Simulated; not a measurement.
# 2H-CrSTe monolayer in a perpendicular field

Wanted: the out-of-plane response of the 2H-CrSTe monolayer. A positive field points along +c.

Main program and level: unnamed code; plane-wave DFT, PBE-D3(BJ), built-in PAW, in the first sound run; inputs show where later runs differ.

Report form: the programs' logs are mostly left out.

## (1) Set-up

The cell holds 3 atoms: 1 Te, 1 Cr and 1 S. Its edges and angles: a = 3.365 Å, b = 3.365 Å, c = 37.174 Å, α = 90.0°, β = 90.0°, γ = 120.0°. Vacuum lies along c.

## (2) Relaxation

The starting cell is a guess, so the in-plane lattice and the atoms are relaxed first, with the slab cut off from its images along the normal.

Contents of input.yaml:

```yaml
crystal:
  lattice:
    - [3.365, 0.0, 0.0]
    - [-1.6825, 2.9141754837, 0.0]
    - [0.0, 0.0, 37.1736110956]
  atoms:
    - { symbol: Te, position: [0.3333333333, 0.6666666667, 0.4586586962] }
    - { symbol: Cr, position: [0.0, 0.0, 0.507180115] }
    - { symbol: S, position: [0.3333333333, 0.6666666667, 0.5413413038] }
  periodic: [true, true, false]
kpoints:
  mp_grid: { grid: [12, 12, 1] }
hamiltonian:
  xc: pbe
  dispersion: d3bj
scf:
  occupations: { method: fermi_dirac, width: 0.05 }
  convergence: { dr2_threshold: 1.0e-09 }
relax:
  f_tol: 0.004
  max_steps: 90
  cell: {}
output:
  write_potential: true
  write_density: true
  volumetric_format: npy
```

On the command line:

```sh
$ dft run input.yaml --threads 4 --pin off --max-ram 6144MiB --backend cpu --events-out ev --progress --plain --runs-dir out
```

It took 24 s on 4 threads of Intel Xeon Platinum 8488C (Sapphire Rapids), shared host; peak memory 0.76 GiB.

This run has no spin polarisation, although Cr can carry a moment.

The steps of the relaxation:

```
step  energy less that of the first step (eV)  largest force component (eV/Å)  volume (Å³)
   1                                   0.0000                          0.3756       364.53
   2                                  -0.1030                          0.1150       342.03
   3                                  -0.1037                          0.3296       335.66
   4                                  -0.1075                          0.0333       337.25
   5                                  -0.1075                          0.0513       337.09
   6                                  -0.1076                          0.0003       337.08
  7*                                  -0.1067                          0.0002       337.08
```

Relaxation steps marked * repeat the geometry before them on a plane-wave basis chosen anew for their cell, so energy and pressure can jump there. Relaxation step 5 was tried and not accepted.

The run keeps the 6 symmetry operations that it works with, so distortions that break them were not tested.

```csv
cell as run,before,after,change
a (Å),3.365,3.236,-3.8 %
b (Å),3.365,3.236,-3.8 %
```

The atoms that moved most (Å, along periodic axes as changes of fractional coordinates times the final cell, across vacuum about the mean position):

```
atom     dx     dy      dz  length
  S3  0.000  0.000   0.067   0.067
 Te1  0.000  0.000  -0.042   0.042
 Cr2  0.000  0.000  -0.025   0.025
```

The relaxed structure:

```xyz
3
Lattice="3.2358 0.0000 0.0000 -1.6179 2.8023 0.0000 0.0000 0.0000 37.1736" Properties=species:S:1:pos:R:3
Te    0.0000    1.8682   17.0079
Cr    0.0000    0.0000   18.8288
S     0.0000    1.8682   20.1906
```

Numbers from this step:

| Quantity | Value |
| --- | --- |
| energy at zero smearing | -11261.6039 eV |

The lattice constant a goes from 3.365 to 3.236 Å.

## (3) Atoms held, field 0

A sawtooth potential applies the field, turning back in the middle of the vacuum. With the dipole correction the typed value is the field outside the slab. The induced dipole is small, so the SCF threshold is tight.

The cell differs from the one that the last finished run ended in (c 37.174 → 21.183 Å).

Contents of input.yaml:

```yaml
crystal:
  lattice:
    - [3.2358179164, 0.0, 0.0]
    - [-1.6179089582, 2.8023005176, 0.0]
    - [0.0, 0.0, 21.1827851295]
  atoms:
    - { symbol: Te, position: [0.3333333333, 0.6666666667, 0.4248733084] }
    - { symbol: Cr, position: [0.0, 0.0, 0.5108385285] }
    - { symbol: S, position: [0.3333333333, 0.6666666667, 0.5751266916] }
kpoints:
  mp_grid: { grid: [18, 18, 1] }
  band_path:
    path: [[0, 0, 0], [0.5, 0, 0], [0.33333333, 0.33333333, 0], [0, 0, 0]]
    npoints: 16
hamiltonian:
  xc: pbe
  dispersion: d3bj
scf:
  occupations: { method: fermi_dirac, width: 0.02585 }
  convergence: { dr2_threshold: 1.0e-10 }
efield:
  axis: 3
  dipole_correction: true
  ramp_position: 0.97
  ramp_width: 0.06
  amplitude: 0
output:
  dos: { projected: true, e_range: [-6, 5] }
  bader: true
  write_potential: true
  write_density: true
  volumetric_format: npy
  elf: true
```

The job ended after 9.4 s (4 threads; peak memory 0.63 GiB).

Numbers from this step:

```yaml
dipole_along_the_normal: -0.08173 e·Å
gap_along_the_path: 0.3548 eV
smallest_direct_gap_along_the_path: 0.8043 eV
step_between_the_vacuum_levels: 1.631 eV
ionisation_energy_upper_face: 5.777 eV
electron_affinity_upper_face: 5.422 eV
ionisation_energy_lower_face: 4.146 eV
gap_the_smaller_of_path_and_mesh: 0.3548 eV
```

Running mean over a fixed 2.5 Å (it still follows the layers) of the planar mean; the ramp of the sawtooth is left out. Table of electron's electrostatic potential energy less the Fermi level by z:

z (Å), electron's electrostatic potential energy less the Fermi level (eV) and a bar from the least value:
```
      3.0       3.96 ##########################
      3.5       3.96 ##########################
      4.0       3.96 ##########################
      4.5       3.96 ##########################
      5.0       3.96 ##########################
      5.5       3.94 ##########################
      6.0       3.88 ##########################
      6.5       3.62 ##########################
      7.0       2.57 #######################
      7.5       0.80 ###################
      8.0      -0.37 #################
      8.5      -2.17 #############
      9.0      -3.82 #########
      9.5      -5.34 ######
     10.0      -6.32 ####
     10.5      -7.45 #
     11.0      -7.93 
     11.5      -7.94 
     12.0      -5.90 #####
     12.5      -3.00 ###########
     13.0      -0.40 #################
     13.5       2.27 #######################
     14.0       4.51 ############################
     14.5       5.36 #############################
     15.0       5.54 ##############################
     15.5       5.58 ##############################
     16.0       5.59 ##############################
     16.5       5.59 ##############################
     17.0       5.59 ##############################
     17.5       5.59 ##############################
     18.0       5.59 ##############################
```

The density of states has structure finer than the step of the table below, so its rows give means over 0.25 eV, whole bins alone (the curve runs from -6 to 2.16 eV). Peaks (eV: height): -3.990: 6.84, -2.140: 11.0, -1.920: 8.61, -1.860: 7.72, -0.760: 9.66, 0.480: 8.89, 0.640: 8.54.

Table of density of states by energy, zero at the Fermi level of the run, which the smearing sets inside the gap; means over each step:

```
energy (eV)  density of states (states/eV a cell)
      -5.75                                  1.35
      -5.50                                  1.12
      -5.25                                  2.52
      -5.00                                  3.18
      -4.75                                  1.23
      -4.50                                  1.56
      -4.25                                  1.73
      -4.00                                  3.92
      -3.75                                  1.76
      -3.50                                  1.99
      -3.25                                  2.17
      -3.00                                  3.11
      -2.75                                  2.76
      -2.50                                  3.01
      -2.25                                  2.42
      -2.00                                  4.42
      -1.75                                  2.14
      -1.50                                  1.60
      -1.25                                  2.55
      -1.00                                 0.977
      -0.75                                  5.14
      -0.50                                  1.03
      -0.25                                 0.748
       0.00                                     0
       0.25                                  1.16
       0.50                                  5.33
       0.75                                  4.37
       1.00                                  1.76
       1.25                                  1.43
       1.50                                  4.17
       1.75                                  3.09
       2.00                                  2.26
```

Projected DOS per atom over height of the atomic layer and energy from the Fermi level. Layers: Te Cr S from below.

Ten even steps from '0' (0.01 states/eV) to '9' (3.88 states/eV), each cell a mean:
```
021
153
010
140
190
010
010
071
020
130
221
322
121
132
122
112
213
101
001
213
101
200
```
Columns: height of the atomic layer (Å) from 9 to 12.2 (not evenly spaced); rows upwards: energy from the Fermi level (eV) from -5.96 to 2.14.

The electronic bands at the labelled points (eV, zero at the Fermi level of the run, which the smearing sets inside the gap):

```
  point  band 15  band 16  band 17  band 18  band 19  band 20  band 21  band 22
      Γ    -2.54    -1.08    -1.08    -0.19     2.12     2.12     3.25     3.52
halfway    -2.57    -2.17    -1.27    -0.71     0.62     1.45     1.61     2.75
      M    -2.89    -2.14    -0.98    -0.97     0.52     0.61     2.09     2.65
halfway    -3.35    -2.98    -1.97    -0.65     0.36     0.87     1.57     2.39
      K    -3.86    -3.69    -1.94    -0.63     0.17     1.02     1.36     2.74
halfway    -2.97    -2.03    -1.86    -0.65     0.48     0.92     1.47     2.34
      Γ    -2.54    -1.08    -1.08    -0.19     2.12     2.12     3.25     3.52
```

Valence density in the ca plane at fractional y = 0.667, with atoms of Te and S within 0.2 Å of it. It is the smooth field of the valence electrons, not physical close to the nuclei.

Values in units of 1e0 e/Å³, 5 rows by 16 columns, each cell a mean:
```
0.0 0.0 0.0 0.0 0.0 0.0 0.1 0.2 0.3 0.4 0.2 0.0 0.0 0.0 0.0 0.0
0.0 0.0 0.0 0.0 0.0 0.0 0.2 0.5 0.3 0.3 0.4 0.1 0.0 0.0 0.0 0.0
0.0 0.0 0.0 0.0 0.0 0.1 1.5 5.7 0.4 0.5 0.9 0.4 0.0 0.0 0.0 0.0
0.0 0.0 0.0 0.0 0.0 0.1 2.3 9.1 0.5 0.6 0.8 0.5 0.0 0.0 0.0 0.0
0.0 0.0 0.0 0.0 0.0 0.0 0.5 1.3 0.3 0.4 0.7 0.2 0.0 0.0 0.0 0.0
```
Columns run along c (16.0 Å, from fractional 0.09 to 0.85 of the cell), rows up along a (3.2 Å). Atoms in or near the plane, at fractional coordinates: Te at (0.42, 0.33), S at (0.58, 0.33).

ELF in the ca plane at fractional y = 0.667, with atoms of Te and S within 0.2 Å of it. It is the smooth field of the valence electrons, not physical close to the nuclei.

Values, 5 rows by 16 columns, each cell a mean:
```
0.00 0.00 0.00 0.03 0.17 0.35 0.29 0.13 0.23 0.16 0.03 0.00 0.00 0.00 0.00 0.00
0.00 0.00 0.01 0.12 0.47 0.48 0.44 0.17 0.54 0.54 0.20 0.01 0.00 0.00 0.00 0.00
0.00 0.00 0.04 0.46 0.74 0.24 0.41 0.35 0.63 0.82 0.66 0.10 0.00 0.00 0.00 0.00
0.00 0.00 0.05 0.53 0.74 0.13 0.34 0.37 0.47 0.77 0.73 0.13 0.00 0.00 0.00 0.00
0.00 0.00 0.02 0.25 0.65 0.46 0.49 0.24 0.71 0.76 0.39 0.04 0.00 0.00 0.00 0.00
```
Columns run along c (16.0 Å, from fractional 0.17 to 0.92 of the cell), rows up along a (3.2 Å). Atoms in or near the plane, at fractional coordinates: Te at (0.42, 0.33), S at (0.58, 0.33).

Electrostatic potential energy in the ca plane at fractional y = 0.667, with atoms of Te and S within 0.2 Å of it. With pseudopotentials it is smooth inside the atoms' cores, unlike the true potential.

Values in eV, 5 rows by 16 columns, each cell a mean:
```
  5   5   5   5   4   4   1  -1  -4  -7   2   5   5   5   5   5
  5   5   5   5   4   4  -3 -10  -3  -4  -3   3   5   5   5   5
  5   5   5   5   4   3  -9  -3  -7  -7 -25  -4   5   5   5   5
  5   5   5   5   4   3  -8   3  -8  -9 -26  -6   5   5   5   5
  5   5   5   5   4   4  -7 -13  -4  -4 -13   1   5   5   5   5
```
Columns run along c (16.0 Å, from fractional 0.09 to 0.85 of the cell; values clipped at the 3rd and 97th percentile), rows up along a (3.2 Å). Atoms in or near the plane, at fractional coordinates: Te at (0.42, 0.33), S at (0.58, 0.33).

The gap is 0.35 eV, with the valence edge 5.78 eV and the conduction edge 5.42 eV under the upper vacuum level. Spin-orbit coupling, left out in this run, matters for the bands of elements this heavy.

## (4) Single point, field 0.03 V/Å

input.yaml, as its differences from that of step 3:

```diff
@@ -25,6 +25,4 @@
   ramp_width: 0.06
-  amplitude: 0
+  amplitude: 0.03
 output:
-  dos: { projected: true, e_range: [-6, 5] }
-  bader: true
   write_potential: true
@@ -32,2 +30 @@
   volumetric_format: npy
-  elf: true
```

It took 5.7 s on 4 threads; peak memory 0.6 GiB; 21 s of CPU time.

The dipole is -0.0733 e·Å, 0.00844 e·Å from its value without field, and the gap 0.352 eV.

## (5) Single point, field -0.03 V/Å

input.yaml, as its differences from that of step 4:

```diff
@@ -25,3 +25,3 @@
   ramp_width: 0.06
-  amplitude: 0.03
+  amplitude: -0.03
 output:
```

Run time: 5.7 s. Hardware: 4 threads; peak memory 0.6 GiB; 21 s of CPU time.

The dipole is -0.0902 e·Å, -0.00844 e·Å from its value without field, and the gap 0.358 eV.

## (6) Atoms held, field 0.15 V/Å

input.yaml, as its differences from that of step 5:

```diff
@@ -25,3 +25,3 @@
   ramp_width: 0.06
-  amplitude: -0.03
+  amplitude: 0.15
 output:
```

Run time: 5.5 s. Hardware: 4 threads; peak memory 0.6 GiB; 21 s of CPU time.

The dipole is -0.0395 e·Å, 0.0423 e·Å from its value without field, and the gap 0.339 eV.

## (7) Single point, field 0.25 V/Å

input.yaml, as its differences from that of step 6:

```diff
@@ -25,3 +25,3 @@
   ramp_width: 0.06
-  amplitude: 0.15
+  amplitude: 0.25
 output:
```

The job ended after 5.9 s (4 threads; peak memory 0.6 GiB; 22 s of CPU time).

The dipole is -0.0112 e·Å, 0.0705 e·Å from its value without field, and the gap 0.329 eV.

## (8) Single point, field -0.25 V/Å

input.yaml, as its differences from that of step 7:

```diff
@@ -25,4 +25,6 @@
   ramp_width: 0.06
-  amplitude: 0.25
+  amplitude: -0.25
 output:
+  dos: { projected: true, e_range: [-6, 5] }
+  bader: true
   write_potential: true
@@ -30 +32,2 @@
   volumetric_format: npy
+  elf: true
```

Elapsed: 10 s, on 4 threads; peak memory 0.61 GiB; 39 s of CPU time.

The dipole is -0.152 e·Å, -0.0703 e·Å from its value without field, and the gap 0.381 eV.

## (9) Response, atoms held

This step: plane-wave DFT, PBE-D3(BJ), built-in PAW; response to a field along the normal, atoms held.

The dipoles give the slope, and the difference of two potentials shows where the field is screened.

Numbers from this step:

```
equivalent conductor thickness p/(ε₀AE) : 5.617 Å
distance between the outer atoms        : 3.183 Å
```

The dipole of the cell by applied field:

```
applied field (V/Å)  dipole of the cell (e·Å)
             -0.250                    -0.152
             -0.030                   -0.0902
              0.000                   -0.0817
              0.030                   -0.0733
              0.150                   -0.0395
              0.250                   -0.0112
```

Local field over the applied field, running mean. From the potentials at -0.03 and 0.03 V/Å; running mean over 2.5 Å. The local field over applied field by z:

```
z (Å)  local field over applied field
 4.12                           0.998
 4.56                           0.996
 5.00                           0.990
 5.44                           0.975
 5.88                           0.943
 6.33                           0.878
 6.77                           0.767
 7.21                           0.622
 7.65                           0.468
 8.09                           0.317
 8.53                           0.180
 8.97                          0.0852
 9.41                          0.0472
 9.86                          0.0344
10.30                          0.0257
10.89                          0.0341
11.33                          0.0576
11.77                          0.0945
12.21                           0.174
12.65                           0.303
13.09                           0.457
13.53                           0.612
13.97                           0.758
14.42                           0.874
14.86                           0.943
15.30                           0.976
15.74                           0.990
16.18                           0.996
16.62                           0.999
17.06                           0.999
```

Electrons, planar mean, per unit field. Induced electron density against z:

```
z (Å)  induced electron density (e/Å³ per V/Å)
 4.12                                   6.4e-6
 4.41                                   1.3e-5
 4.85                                   3.3e-5
 5.15                                   6.3e-5
 5.59                                   1.6e-4
 5.88                                   2.8e-4
 6.18                                   4.9e-4
 6.62                                  0.00108
 6.91                                  0.00173
 7.21                                  0.00258
 7.65                                  0.00354
 7.94                                  0.00310
 8.38                                   8.3e-4
 8.68                                   5.7e-4
 8.97                                   7.0e-4
 9.41                                   5.1e-4
 9.71                                   1.4e-4
10.00                                  -8.0e-4
10.44                                  -6.0e-4
10.74                                   6.5e-4
11.18                                   2.5e-4
11.47                                   2.5e-5
11.77                                  -7.2e-4
12.21                                  -7.7e-4
12.50                                 -0.00114
12.80                                 -0.00272
13.24                                 -0.00360
13.53                                 -0.00282
13.97                                 -0.00146
14.27                                  -8.6e-4
14.56                                  -4.9e-4
15.00                                  -2.0e-4
15.30                                  -1.1e-4
15.59                                  -5.8e-5
16.03                                  -2.2e-5
16.33                                  -1.2e-5
16.77                                  -4.3e-6
17.06                                  -2.2e-6
```

The smaller of the gaps on the path and on the k-mesh, counted as 0 under 0.03 eV. Table of gap by applied field:

```
applied field (V/Å)  gap (eV)
             -0.250     0.381
             -0.030     0.358
              0.000     0.355
              0.030     0.352
              0.150     0.339
              0.250     0.329
```

By hand: between -0.03 and 0.03 V/Å the dipole changes by 0.01689 e·Å, a slope of 0.2815 e·Å²/V. A perfect conductor of thickness t has p = ε₀AEt, so t = 180.95 × 0.2815 / 9.068 = 5.62 Å (e/ε₀ = 180.95 V·Å, A in Å²).

The induced dipole is that of a conductor 5.62 Å thick.

## (10) Field on, atoms free, field 0.1 V/Å

This step: plane-wave DFT, PBE-D3(BJ), built-in PAW.

Now the atoms may follow the field. A weak field makes forces of meV/Å to tens of meV/Å, so the force tolerance is set well below the usual one.

input.yaml, the sections that differ from step 8:

```yaml
kpoints:
  mp_grid: { grid: [12, 12, 1] }
efield:
  axis: 3
  dipole_correction: true
  ramp_position: 0.97
  ramp_width: 0.06
  amplitude: 0.1
relax:
  f_tol: 0.001
  max_steps: 60
output:
  write_potential: true
  write_density: true
  volumetric_format: npy
# crystal, hamiltonian, scf: as in step 8
```

Wall time 5.9 s (4 threads); peak memory 0.54 GiB.

No atom moved by 0.005 Å in the relaxation.

Numbers from this step:

- dipole along the normal: -0.05351 e·Å

The relaxation took 4 steps and lowered the energy by 6.4e-6 eV; the largest force on the free atoms ends at 3.0e-6 eV/Å.

The dipole is -0.0535 e·Å, 0.0282 e·Å from its value without field, and the gap on the mesh 0.348 eV.

(Part 1 of 2 ends here.)

[Logs are printed without paths, hosts, clocks, repeated set-up lines and the standing remarks that a program may print on its own settings, such as how far it seeks lower states.]

[Hosts, paths, dates, database ids (printed as entryN), source tags and the programs' standing remarks are cut or masked in the printed files.]

[Maps of the electrostatic potential energy from the program leave out the sawtooth potential of an applied field or a dipole correction, so their vacuum need not be flat; planar profiles and work functions include it.]

[The density of states shown here was stored with 400 of the rows of the run's finer table, so its peaks can read low, often by over a quarter, or be missed, and its means over a window can be off by a tenth or more.]
